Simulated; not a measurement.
# Ti2CS2 MXene bilayer, AB: dipole of the cell against applied field, fitted and tested on a withheld row

System: Ti2CS2 MXene bilayer, AB, 4 S, 4 Ti and 2 C in the cell. Cell as run: a = 3.161, b = 3.161, c = 32.277 Å, angles 90.0, 90.0, 120.0°, 10 atoms. From the study “Ti2CS2 MXene bilayer (AB) in a perpendicular field”.

Method: plane-wave DFT, PBE-D3(BJ), built-in PAW; response to a field along the normal, atoms held. There is no gap over 0.03 eV, with or without the field. The main runs have no spin polarisation; a magnetic state could lie lower and would change these results.

Results; the value marked ? is withheld:

```csv
applied field (V/Å),dipole of the cell (e·Å)
-0.2,-0.1555
-0.1,-0.0778
0,0.0000
0.1,0.0778
0.2,?
0.35,0.2722
```

**Question.** What dipole of the cell should the row at applied field = 0.2 V/Å hold? Fit a suitable law to the other rows.

**Law.** In a weak field the induced dipole is proportional to the field, so the points should lie on a straight line whose intercept is the permanent dipole. In symbols, p = c0 + c1 F, with dipole of the cell in e·Å.

**Fit.** Least squares on 5 rows: the means are 0.03 for F and 0.02334 for the value; the sums about the means are Sxx = 0.178 and Sxy = 0.138429. So c1 = Sxy/Sxx = 0.777691 and c0 = 0.02334 − c1 × 0.03 = 9.2697e-6.

```csv
applied field (V/Å),computed,fit,computed − fit
-0.2,-0.1555,-0.15553,0.00003
-0.1,-0.0778,-0.07776,-0.00004
0,0.0000,0.00001,-0.00001
0.1,0.0778,0.07778,0.00002
0.35,0.2722,0.27220,0.00000
```

The slope, 0.778 e Å²/V, is the response of the cell; times 14.40 eV Å it is a polarisability volume α of 11.2 Å³. Over the cell's area of 8.656 Å², 4πα/A = 16.3 Å, which in a slab model is d (1 − 1/ε).

**Prediction.** At applied field = 0.2 V/Å the law predicts 0.15555 e·Å. The computed value is 0.1555 e·Å, within one unit of its last digit of the prediction. The row lies between fitted rows, so this is an interpolation. The miss is of the size of the rounding of the printed values.

Measured cost of this study's runs, whether or not they are used above (PBE-D3(BJ), Ti2CS2, 10 atoms, k-mesh 18×18×1, cutoff 420 eV), all on 4 threads of Arm Neoverse V2, shared host:

| run | runs | wall time |
| --- | --- | --- |
| SCF, bands and DOS | 2 | 47 to 53 s each |
| SCF and bands | 4 | 31 to 33 s each |

[Logs are printed without paths, hosts, clocks, repeated set-up lines and the standing remarks that a program may print on its own settings, such as how far it seeks lower states.]

[Hosts, paths, dates, database ids (printed as entryN), source tags and the programs' standing remarks are cut or masked in the printed files.]

[Maps of the electrostatic potential energy from the program leave out the sawtooth potential of an applied field or a dipole correction, so their vacuum need not be flat; planar profiles and work functions include it.]
